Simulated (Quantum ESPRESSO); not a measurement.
# KMgI3 (invented, perovskite type): band edges, effective masses and transport, part 4 of 6

How do electrons and holes move in KMgI3 (invented, perovskite type)? Find the band edges, their curvature and the transport coefficients against doping.

Quantum ESPRESSO 7.5; DFT PBE, scalar-relativistic, plane waves, GBRV ultrasoft pseudopotentials.

So far, gap on the ground-state mesh (eV): step 2 (a first look on a coarse mesh) 1.19; step 3 (relaxing cell and atoms, occupations fixed, SCF threshold …) 1.19. The relaxed cell has a = 5.849 Å (conventional setting).

### Step 5. Bands over the whole zone

A mesh of 8×8×8 points at fixed density shows where the extrema lie and feeds the interpolation.

Contents of nscf.in:

```
&CONTROL
  verbosity = 'high'
  calculation = 'nscf'
  prefix      = 'x'
  outdir      = './tmp'
  pseudo_dir  = './pseudo'
/
&SYSTEM
  nbnd = 31
  ibrav       = 0
  nat         = 5
  ntyp        = 3
  ecutwfc     = 45.0
  ecutrho     = 270.0
  occupations = 'fixed'
/
&ELECTRONS
  diago_full_acc = .true.
  diago_thr_init = 1.0d-9
  conv_thr         = 1.0d-12
  mixing_beta      = 0.7
  electron_maxstep = 100
/
ATOMIC_SPECIES
 K      39.0983  K.upf
 Mg     24.3050  Mg.upf
 I     126.9045  I.upf
CELL_PARAMETERS angstrom
     5.848614860    0.000000000    0.000000000
     0.000000000    5.848614860    0.000000000
     0.000000000    0.000000000    5.848614860
ATOMIC_POSITIONS crystal
 K      0.000000000   0.000000000   0.000000000
 Mg     0.500000000   0.500000000   0.500000000
 I      0.500000000   0.500000000   0.000000000
 I      0.500000000   0.000000000   0.500000000
 I      0.000000000   0.500000000   0.500000000
K_POINTS automatic
 8 8 8 0 0 0
```

On the command line:

```console
$ OMP_NUM_THREADS=1 mpirun -n 4 pw.x -nk 4 -in nscf.in > nscf.out
```

What it wrote:

```text
[banner, memory and clock lines left out]
Program PWSCF v.7.5

     Atomic positions and unit cell read from directory:
     ./tmp/x.save/

     Message from routine setup:
     using ibrav=0 with symmetry is DISCOURAGED, use correct ibrav instead

     G-vector sticks info

     bravais-lattice index     =            0
     lattice parameter (alat)  =      11.0523  a.u.
     unit-cell volume          =    1350.0681 (a.u.)^3
     number of atoms/cell      =            5
     number of atomic types    =            3
     number of electrons       =        40.00
     number of Kohn-Sham states=           31
     kinetic-energy cutoff     =      45.0000  Ry
     charge density cutoff     =     270.0000  Ry
     Exchange-correlation= SLA  PW   PBE  PBE
                           (   1   4   3   4   0   0   0)

     celldm(1)=  11.052280  celldm(2)=   0.000000  celldm(3)=   0.000000
     celldm(4)=   0.000000  celldm(5)=   0.000000  celldm(6)=   0.000000

     crystal axes: (cart. coord. in units of alat)
               a(1) = (   1.000000   0.000000   0.000000 )
               a(2) = (   0.000000   1.000000   0.000000 )
               a(3) = (   0.000000   0.000000   1.000000 )

     reciprocal axes: (cart. coord. in units 2 pi/alat)
               b(1) = (  1.000000  0.000000  0.000000 )
               b(2) = (  0.000000  1.000000  0.000000 )
               b(3) = (  0.000000  0.000000  1.000000 )

     PseudoPot. # 1 for K  read from file:
     ./pseudo/K.upf
     Pseudo is Ultrasoft + core correction, Zval =  9.0
     Using radial grid of  841 points,  6 beta functions with:
                l(1) =   0
                l(2) =   0
                l(3) =   1
                l(4) =   1
                l(5) =   2
                l(6) =   2
     Q(r) pseudized with  6 coefficients,  rinner =    1.500   1.500   1.500
                                                       1.500   1.500

     PseudoPot. # 2 for Mg read from file:
     ./pseudo/Mg.upf
     Pseudo is Ultrasoft, Zval = 10.0
     Using radial grid of  821 points,  7 beta functions with:
                l(1) =   0
                l(2) =   0
                l(3) =   0
                l(4) =   1
                l(5) =   1
                l(6) =   2
                l(7) =   2
     Q(r) pseudized with  8 coefficients,  rinner =    1.200   1.200   1.200
                                                       1.200   1.200

     PseudoPot. # 3 for I  read from file:
     ./pseudo/I.upf
     Pseudo is Ultrasoft + core correction, Zval =  7.0
     Using radial grid of  893 points,  6 beta functions with:
                l(1) =   0
                l(2) =   0
                l(3) =   1
                l(4) =   1
                l(5) =   2
                l(6) =   2
     Q(r) pseudized with  8 coefficients,  rinner =    1.500   1.500   1.500
                                                       1.500   1.500

     atomic species   valence    mass     pseudopotential
     K                 9.00    39.09830     K ( 1.00)
     Mg               10.00    24.30500     Mg( 1.00)
     I                 7.00   126.90450     I ( 1.00)

     48 Sym. Ops., with inversion, found

   Cartesian axes

     site n.     atom                  positions (alat units)
         1        K      tau(   1) = (   0.0000000   0.0000000   0.0000000  )
         2        Mg     tau(   2) = (   0.5000000   0.5000000   0.5000000  )
         3        I      tau(   3) = (   0.5000000   0.5000000   0.0000000  )
         4        I      tau(   4) = (   0.5000000   0.0000000   0.5000000  )
         5        I      tau(   5) = (   0.0000000   0.5000000   0.5000000  )

   Crystallographic axes

     site n.     atom                  positions (cryst. coord.)
         1        K      tau(   1) = (  0.0000000  0.0000000  0.0000000  )
         2        Mg     tau(   2) = (  0.5000000  0.5000000  0.5000000  )
         3        I      tau(   3) = (  0.5000000  0.5000000  0.0000000  )
         4        I      tau(   4) = (  0.5000000  0.0000000  0.5000000  )
         5        I      tau(   5) = (  0.0000000  0.5000000  0.5000000  )

     number of k points=    35
                       cart. coord. in units 2pi/alat
        k(    1) = (   0.0000000   0.0000000   0.0000000), wk =   0.0039062
        k(    2) = (   0.0000000   0.0000000   0.1250000), wk =   0.0234375
        k(    3) = (   0.0000000   0.0000000   0.2500000), wk =   0.0234375
        k(    4) = (   0.0000000   0.0000000   0.3750000), wk =   0.0234375
        k(    5) = (   0.0000000   0.0000000  -0.5000000), wk =   0.0117188
        k(    6) = (   0.0000000   0.1250000   0.1250000), wk =   0.0468750
        [...]

                       cryst. coord.
        k(    1) = (   0.0000000   0.0000000   0.0000000), wk =   0.0039062
        k(    2) = (   0.0000000   0.0000000   0.1250000), wk =   0.0234375
        k(    3) = (   0.0000000   0.0000000   0.2500000), wk =   0.0234375
        k(    4) = (   0.0000000   0.0000000   0.3750000), wk =   0.0234375
        k(    5) = (   0.0000000   0.0000000  -0.5000000), wk =   0.0117188
        k(    6) = (   0.0000000   0.1250000   0.1250000), wk =   0.0468750
        [...]

     Dense  grid:   101073 G-vectors     FFT dimensions: (  60,  60,  60)

     Smooth grid:    54963 G-vectors     FFT dimensions: (  48,  48,  48)

     Dynamical RAM for                 wfc:       3.26 MB

     Dynamical RAM for     wfc (w. buffer):       3.26 MB

     Dynamical RAM for           str. fact:       4.63 MB

     Dynamical RAM for           local pot:       0.00 MB

     Dynamical RAM for          nlocal pot:       9.56 MB

     Dynamical RAM for                qrad:       5.28 MB

     Dynamical RAM for          rho,v,vnew:       9.57 MB

     Dynamical RAM for           G-vectors:       6.20 MB

     Dynamical RAM for          h,s,v(r/c):       0.18 MB

     Dynamical RAM for          <psi|beta>:       0.04 MB

     Dynamical RAM for                 psi:       6.51 MB

     Dynamical RAM for                hpsi:       6.51 MB

     Dynamical RAM for                spsi:       6.51 MB

     Dynamical RAM for      wfcinit/wfcrot:       6.53 MB

     Dynamical RAM for           addusdens:      81.35 MB

     Check: negative core charge=   -0.000002

     The potential is recalculated from file :
     ./tmp/x.save/charge-density

     Starting wfcs are   25 randomized atomic wfcs +    6 random wfcs

     Band Structure Calculation
     Davidson diagonalization with overlap

     Computing kpt #:     1  of     9 on this pool

     Computing kpt #:     2  of     9 on this pool

     Computing kpt #:     3  of     9 on this pool

     Computing kpt #:     4  of     9 on this pool

     Computing kpt #:     5  of     9 on this pool

     Computing kpt #:     6  of     9 on this pool

     Computing kpt #:     7  of     9 on this pool

     Computing kpt #:     8  of     9 on this pool

     Computing kpt #:     9  of     9 on this pool

     ethr =  1.00E-09,  avg # of iterations = 67.9

     End of band structure calculation

          k = 0.0000 0.0000 0.0000 (  6931 PWs)   bands (ev):

   -73.4120 -40.1727 -40.1727 -40.1727 -27.2598 -10.7143 -10.7143 -10.7143
    -9.3211  -8.5381  -8.5381  -0.4450  -0.4450  -0.4450   1.7603   1.7603
     1.7603   2.0860   2.0860   2.0860   3.7632   5.9323   7.6422   7.6422
     7.7203   7.7203   7.7203  10.3464  10.3464  10.3464  11.7908

          k = 0.0000 0.0000 0.1250 (  6883 PWs)   bands (ev):

   -73.4120 -40.1727 -40.1727 -40.1727 -27.2598 -10.7160 -10.7142 -10.7142
    -9.2958  -8.5652  -8.5372  -0.4263  -0.4150  -0.4150   1.7171   1.7171
     1.7238   1.8554   2.0451   2.0451   4.0490   6.1228   7.7169   7.7757
     7.8122   7.8997   7.8997  10.1528  10.4165  10.4165  11.3179

          k = 0.0000 0.0000 0.2500 (  6896 PWs)   bands (ev):

   -73.4120 -40.1727 -40.1727 -40.1727 -27.2598 -10.7202 -10.7140 -10.7140
    -9.2251  -8.6402  -8.5350  -0.3656  -0.3354  -0.3354   1.4157   1.5769
     1.5769   1.6396   1.9829   1.9829   4.6883   6.6106   7.8877   7.9374
     8.2695   8.3817   8.3817   9.7135  10.1480  10.6296  10.6296

          k = 0.0000 0.0000 0.3750 (  6884 PWs)   bands (ev):

   -73.4120 -40.1727 -40.1727 -40.1727 -27.2598 -10.7243 -10.7138 -10.7138
    -9.1293  -8.7405  -8.5328  -0.2707  -0.2421  -0.2421   1.0292   1.4019
     1.4019   1.5601   1.9511   1.9511   5.4548   7.1810   7.8669   8.1827
     8.8412   9.0239   9.0239   9.2273   9.2421  10.1427  10.6115

     [... levels at further points cut ...]
          k =-0.5000-0.5000-0.5000 (  6872 PWs)   bands (ev):

   -73.4120 -40.1727 -40.1727 -40.1727 -27.2597 -10.7169 -10.7169 -10.7169
    -8.7816  -8.7816  -8.7816  -2.1627   0.2938   0.2938   0.2938   1.5932
     1.5932   2.5765   2.5765   2.5765   6.3655   6.9444   6.9444   6.9444
     9.1998   9.1998   9.1998   9.7111  10.1012  10.1012  11.0044

     highest occupied, lowest unoccupied level (ev):     2.5765    3.7632

     XML data file, pseudopotentials, collected wavefunctions
```

Wall time 37 s (4 MPI ranks of Arm Neoverse V2, shared host); peak memory 0.15 GiB.

Numbers from this step:

| Quantity | Value |
| --- | --- |
| gap on the band mesh | 1.187 eV |

### Step 6. Bands along a path

The levels are followed along a path through the zone.

A path through the symmetry points, for the eye.

bands.in, as its differences from nscf.in of step 5:

```diff
@@ -2,3 +2,3 @@
   verbosity = 'high'
-  calculation = 'nscf'
+  calculation = 'bands'
   prefix      = 'x'
@@ -37,3 +37,12 @@
  I      0.000000000   0.500000000   0.500000000
-K_POINTS automatic
- 8 8 8 0 0 0
+K_POINTS crystal
+ 50
+   0.000000000  0.000000000  0.000000000 1
+   0.000000000  0.062500000  0.000000000 1
+   0.000000000  0.125000000  0.000000000 1
+   0.000000000  0.187500000  0.000000000 1
+   0.000000000  0.250000000  0.000000000 1
+   0.000000000  0.312500000  0.000000000 1
+   0.000000000  0.375000000  0.000000000 1
+   0.000000000  0.437500000  0.000000000 1
+      [... 42 more points cut here ...]
```

On the command line:

```console
$ OMP_NUM_THREADS=1 mpirun -n 4 pw.x -nk 4 -in bands.in > bands.out
```

What it wrote:

```text
[banner, memory and clock lines left out]
Program PWSCF v.7.5

     Atomic positions and unit cell read from directory:
     ./tmp/x.save/

     Message from routine setup:
     using ibrav=0 with symmetry is DISCOURAGED, use correct ibrav instead

     G-vector sticks info

     bravais-lattice index     =            0
     lattice parameter (alat)  =      11.0523  a.u.
     unit-cell volume          =    1350.0681 (a.u.)^3
     number of atoms/cell      =            5
     number of atomic types    =            3
     number of electrons       =        40.00
     number of Kohn-Sham states=           31
     kinetic-energy cutoff     =      45.0000  Ry
     charge density cutoff     =     270.0000  Ry
     Exchange-correlation= SLA  PW   PBE  PBE
                           (   1   4   3   4   0   0   0)

     celldm(1)=  11.052280  celldm(2)=   0.000000  celldm(3)=   0.000000
     celldm(4)=   0.000000  celldm(5)=   0.000000  celldm(6)=   0.000000

     crystal axes: (cart. coord. in units of alat)
               a(1) = (   1.000000   0.000000   0.000000 )
               a(2) = (   0.000000   1.000000   0.000000 )
               a(3) = (   0.000000   0.000000   1.000000 )

     reciprocal axes: (cart. coord. in units 2 pi/alat)
               b(1) = (  1.000000  0.000000  0.000000 )
               b(2) = (  0.000000  1.000000  0.000000 )
               b(3) = (  0.000000  0.000000  1.000000 )

     PseudoPot. # 1 for K  read from file:
     ./pseudo/K.upf
     Pseudo is Ultrasoft + core correction, Zval =  9.0
     Using radial grid of  841 points,  6 beta functions with:
                l(1) =   0
                l(2) =   0
                l(3) =   1
                l(4) =   1
                l(5) =   2
                l(6) =   2
     Q(r) pseudized with  6 coefficients,  rinner =    1.500   1.500   1.500
                                                       1.500   1.500

     PseudoPot. # 2 for Mg read from file:
     ./pseudo/Mg.upf
     Pseudo is Ultrasoft, Zval = 10.0
     Using radial grid of  821 points,  7 beta functions with:
                l(1) =   0
                l(2) =   0
                l(3) =   0
                l(4) =   1
                l(5) =   1
                l(6) =   2
                l(7) =   2
     Q(r) pseudized with  8 coefficients,  rinner =    1.200   1.200   1.200
                                                       1.200   1.200

     PseudoPot. # 3 for I  read from file:
     ./pseudo/I.upf
     Pseudo is Ultrasoft + core correction, Zval =  7.0
     Using radial grid of  893 points,  6 beta functions with:
                l(1) =   0
                l(2) =   0
                l(3) =   1
                l(4) =   1
                l(5) =   2
                l(6) =   2
     Q(r) pseudized with  8 coefficients,  rinner =    1.500   1.500   1.500
                                                       1.500   1.500

     atomic species   valence    mass     pseudopotential
     K                 9.00    39.09830     K ( 1.00)
     Mg               10.00    24.30500     Mg( 1.00)
     I                 7.00   126.90450     I ( 1.00)

     48 Sym. Ops., with inversion, found

   Cartesian axes

     site n.     atom                  positions (alat units)
         1        K      tau(   1) = (   0.0000000   0.0000000   0.0000000  )
         2        Mg     tau(   2) = (   0.5000000   0.5000000   0.5000000  )
         3        I      tau(   3) = (   0.5000000   0.5000000   0.0000000  )
         4        I      tau(   4) = (   0.5000000   0.0000000   0.5000000  )
         5        I      tau(   5) = (   0.0000000   0.5000000   0.5000000  )

   Crystallographic axes

     site n.     atom                  positions (cryst. coord.)
         1        K      tau(   1) = (  0.0000000  0.0000000  0.0000000  )
         2        Mg     tau(   2) = (  0.5000000  0.5000000  0.5000000  )
         3        I      tau(   3) = (  0.5000000  0.5000000  0.0000000  )
         4        I      tau(   4) = (  0.5000000  0.0000000  0.5000000  )
         5        I      tau(   5) = (  0.0000000  0.5000000  0.5000000  )

     number of k points=    50
                       cart. coord. in units 2pi/alat
        k(    1) = (   0.0000000   0.0000000   0.0000000), wk =   0.0400000
        k(    2) = (   0.0000000   0.0625000   0.0000000), wk =   0.0400000
        k(    3) = (   0.0000000   0.1250000   0.0000000), wk =   0.0400000
        k(    4) = (   0.0000000   0.1875000   0.0000000), wk =   0.0400000
        k(    5) = (   0.0000000   0.2500000   0.0000000), wk =   0.0400000
        k(    6) = (   0.0000000   0.3125000   0.0000000), wk =   0.0400000
        [...]

                       cryst. coord.
        k(    1) = (   0.0000000   0.0000000   0.0000000), wk =   0.0400000
        k(    2) = (   0.0000000   0.0625000   0.0000000), wk =   0.0400000
        k(    3) = (   0.0000000   0.1250000   0.0000000), wk =   0.0400000
        k(    4) = (   0.0000000   0.1875000   0.0000000), wk =   0.0400000
        k(    5) = (   0.0000000   0.2500000   0.0000000), wk =   0.0400000
        k(    6) = (   0.0000000   0.3125000   0.0000000), wk =   0.0400000
        [...]

     Dense  grid:   101073 G-vectors     FFT dimensions: (  60,  60,  60)

     Smooth grid:    54963 G-vectors     FFT dimensions: (  48,  48,  48)

     Dynamical RAM for                 wfc:       3.26 MB

     Dynamical RAM for     wfc (w. buffer):       3.26 MB

     Dynamical RAM for           str. fact:       4.63 MB

     Dynamical RAM for           local pot:       0.00 MB

     Dynamical RAM for          nlocal pot:       9.56 MB

     Dynamical RAM for                qrad:       5.28 MB

     Dynamical RAM for          rho,v,vnew:       9.57 MB

     Dynamical RAM for           G-vectors:       6.20 MB

     Dynamical RAM for          h,s,v(r/c):       0.18 MB

     Dynamical RAM for          <psi|beta>:       0.04 MB

     Dynamical RAM for                 psi:       6.51 MB

     Dynamical RAM for                hpsi:       6.51 MB

     Dynamical RAM for                spsi:       6.51 MB

     Dynamical RAM for      wfcinit/wfcrot:       6.53 MB

     Dynamical RAM for           addusdens:      81.35 MB

     Check: negative core charge=   -0.000002

     The potential is recalculated from file :
     ./tmp/x.save/charge-density

     Starting wfcs are   25 randomized atomic wfcs +    6 random wfcs

     Band Structure Calculation
     Davidson diagonalization with overlap

     Computing kpt #:     1  of    13 on this pool

     Computing kpt #:     2  of    13 on this pool

     Computing kpt #:     3  of    13 on this pool

     Computing kpt #:     4  of    13 on this pool

     Computing kpt #:     5  of    13 on this pool

     Computing kpt #:     6  of    13 on this pool

     Computing kpt #:     7  of    13 on this pool

     Computing kpt #:     8  of    13 on this pool

     Computing kpt #:     9  of    13 on this pool

     Computing kpt #:    10  of    13 on this pool

     Computing kpt #:    11  of    13 on this pool

     Computing kpt #:    12  of    13 on this pool

     Computing kpt #:    13  of    13 on this pool

     ethr =  1.00E-09,  avg # of iterations = 69.4

     End of band structure calculation

          k = 0.0000 0.0000 0.0000 (  6931 PWs)   bands (ev):

   -73.4120 -40.1727 -40.1727 -40.1727 -27.2598 -10.7143 -10.7143 -10.7143
    -9.3211  -8.5381  -8.5381  -0.4450  -0.4450  -0.4450   1.7603   1.7603
     1.7603   2.0860   2.0860   2.0860   3.7632   5.9323   7.6422   7.6422
     7.7203   7.7203   7.7203  10.3464  10.3464  10.3464  11.7908

          k = 0.0000 0.0625 0.0000 (  6895 PWs)   bands (ev):

   -73.4120 -40.1727 -40.1727 -40.1727 -27.2598 -10.7147 -10.7142 -10.7142
    -9.3147  -8.5450  -8.5379  -0.4405  -0.4374  -0.4374   1.7500   1.7500
     1.7507   2.0210   2.0744   2.0744   3.8413   5.9813   7.6615   7.6856
     7.7342   7.7661   7.7661  10.2948  10.3639  10.3639  11.6592

          k = 0.0000 0.1250 0.0000 (  6883 PWs)   bands (ev):

   -73.4120 -40.1727 -40.1727 -40.1727 -27.2598 -10.7160 -10.7142 -10.7142
    -9.2958  -8.5652  -8.5372  -0.4263  -0.4150  -0.4150   1.7171   1.7171
     1.7238   1.8554   2.0451   2.0451   4.0490   6.1228   7.7169   7.7757
     7.8122   7.8997   7.8997  10.1528  10.4165  10.4165  11.3179

          k = 0.0000 0.1875 0.0000 (  6871 PWs)   bands (ev):

   -73.4120 -40.1727 -40.1727 -40.1727 -27.2598 -10.7179 -10.7140 -10.7140
    -9.2653  -8.5977  -8.5362  -0.4016  -0.3798  -0.3798   1.6409   1.6583
     1.6583   1.6846   2.0111   2.0111   4.3415   6.3404   7.7995   7.8439
     8.0124   8.1102   8.1102   9.9490  10.5048  10.5048  10.7596

     [... levels at further points cut ...]
          k = 0.5000 0.5000 0.0000 (  6872 PWs)   bands (ev):

   -73.4120 -40.1727 -40.1727 -40.1727 -27.2597 -10.7209 -10.7209 -10.7130
    -8.8231  -8.7834  -8.7834  -1.2744   0.1238   0.1859   1.2456   1.2456
     1.3120   1.3120   1.5789   2.5565   7.5412   7.6916   7.6916   7.9148
     8.6394   9.2357   9.2357   9.5077   9.6696  10.0955  10.0955

     XML data file, pseudopotentials, collected wavefunctions
```

Wall time 52 s (4 MPI ranks); peak memory 0.15 GiB; 3.5 min of CPU time.

The electronic bands at the labelled points (eV, zero at the Fermi or highest occupied level of the dense run; v1 is the highest filled band, c1 the lowest empty one):

| point | v4 | v3 | v2 | v1 | c1 | c2 | c3 | c4 |
| --- | --- | --- | --- | --- | --- | --- | --- | --- |
| Γ | -0.82 | -0.49 | -0.49 | -0.49 | 1.19 | 3.36 | 5.07 | 5.07 |
| halfway | -1.00 | -0.94 | -0.59 | -0.59 | 2.11 | 4.03 | 5.31 | 5.36 |
| X | -1.25 | -1.05 | -0.63 | -0.63 | 3.36 | 4.83 | 5.08 | 5.79 |
| halfway | -1.26 | -0.93 | -0.80 | -0.40 | 3.77 | 5.04 | 5.68 | 5.80 |
| M | -1.26 | -1.26 | -1.00 | -0.02 | 4.96 | 5.12 | 5.12 | 5.34 |
| halfway | -1.06 | -0.83 | -0.79 | -0.42 | 2.67 | 4.53 | 5.68 | 5.77 |
| Γ | -0.82 | -0.49 | -0.49 | -0.49 | 1.19 | 3.36 | 5.07 | 5.07 |
| halfway | -1.55 | -0.45 | -0.41 | -0.41 | 3.01 | 4.64 | 5.50 | 5.79 |
| R | -0.98 | 0.00 | 0.00 | 0.00 | 3.79 | 4.37 | 4.37 | 4.37 |
| halfway | -1.24 | -0.55 | -0.42 | -0.31 | 3.95 | 4.65 | 5.18 | 5.59 |
| X | -1.25 | -1.05 | -0.63 | -0.63 | 3.36 | 4.83 | 5.08 | 5.79 |
| jump to R | -0.98 | 0.00 | 0.00 | 0.00 | 3.79 | 4.37 | 4.37 | 4.37 |
| halfway | -0.99 | -0.44 | -0.44 | -0.01 | 4.29 | 4.77 | 4.77 | 4.85 |
| M | -1.26 | -1.26 | -1.00 | -0.02 | 4.96 | 5.12 | 5.12 | 5.34 |

On this path the gap is indirect, 1.19 eV, with the valence top at R and the conduction bottom at Γ. The least direct gap is 1.68 eV.

[end of part 4 of 6]

[Launcher and loader lines and one remark on files are left out of these logs.]

[Logs are printed without paths, hosts, clocks, repeated set-up lines and the standing remarks that a program may print on its own settings, such as how far it seeks lower states.]

[Hosts, paths, dates, database ids (printed as entryN), source tags and the programs' standing remarks are cut or masked in the printed files.]
